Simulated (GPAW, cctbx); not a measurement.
# BP: what bonding does to one electron reflection, worked out

BP, P6_3mc (no. 186), a = 3.2073 Å, b = 3.2073 Å, c = 5.2997 Å, α = 90.00°, β = 90.00°, γ = 120.00°.

| atom | mult. | x | y | z |
| --- | --- | --- | --- | --- |
| P1 | 2 | 1/3 | 2/3 | 0.3759 |
| B1 | 2 | 1/3 | 2/3 | 0.0011 |

The structure was built from the wurtzite structure type, with a starting volume within about 10 % of a database entry's, and then relaxed; it need not be the stable form.

A DFT run (GPAW, PBE, 550 eV, 7×7×4 k-points (along the axes of the calculation cell), Fermi–Dirac width 0.05 eV) gives the static X-ray structure factor of 100 as 14.220 e for the conventional cell; superposed free atoms give 13.763 e. **Problem.** Find the Fourier component V of the crystal potential and the two-beam extinction distance at 80 kV in both cases.

### 1. Geometry

The cell volume is Ω = 47.21 Å³ and d(100) = 2.7776 Å, so g = 1/d = 0.3600 Å⁻¹.

### 2. The nuclei

Electrons feel nuclei as well as electrons, so the nuclear charges are summed with the same phases.

Phase sums Σ exp(2πi h·x), turned so that the total is real and positive: P +1.000, B +1.000. Then F_Z = 15 × (+1.000) + 5 × (+1.000) = 20.00 e. The electron term has the same sign for this reflection.

### 3. Mott–Bethe

Poisson's equation, term by term, gives V = (e/4πε₀)(F_Z − F)/(πΩg²), with e/4πε₀ = 14.3996 V Å.

The prefactor is 14.3996 × 2.7776²/(π × 47.21) = 0.74899 V per electron. Free atoms: (20.00 − 13.763) × 0.74899 = 4.671 V. Crystal: (20.00 − 14.220) × 0.74899 = 4.329 V. F changes by +3.32 % and V by -7.3 %: the same 0.46 e is measured against F_Z − F = 6.2 e in place of F = 13.8 e.

### 4. Extinction distance

In the two-beam case ξ = 1/(λU) with U = 2γm₀eV/h², that is ξ = 150.41 V Å²/(γλV).

At 80 kV, λ = 0.04176 Å and γ = 1.1566. Free atoms: ξ = 667 Å. Crystal: ξ = 719 Å. The thickness fringes go as sin²(πt/ξ), so the two patterns slip by a quarter of a period when t|1/ξ₁ − 1/ξ₀| = 1/4, at t ≈ 227 nm. Thermal motion, absorption and many-beam coupling, left out here, change a real pattern.

### 5. Answer

V(100) is 4.33 V against 4.67 V, and ξ is 719 against 667 Å. Limits: static atoms, two beams.

What the underlying runs cost (BP), on shared hosts:

| program | run | level | atoms | k-mesh | cutoff | hardware | wall time |
| --- | --- | --- | --- | --- | --- | --- | --- |
| GPAW | relaxation | PBE | 4 | 5×5×3 | 670 eV | 4 MPI ranks of Arm Neoverse N1 | 16 s |
| GPAW | SCF and density | PBE | 4 | 7×7×4 | 550 eV | 4 MPI ranks of Arm Neoverse N1 | 9.4 s |
| cctbx | structure factors | – | – | – | – | 1 thread of Arm Neoverse N1 | 0.43 s |

Each time is that of one step. Some steps read the files of earlier runs, which need not all be listed here.
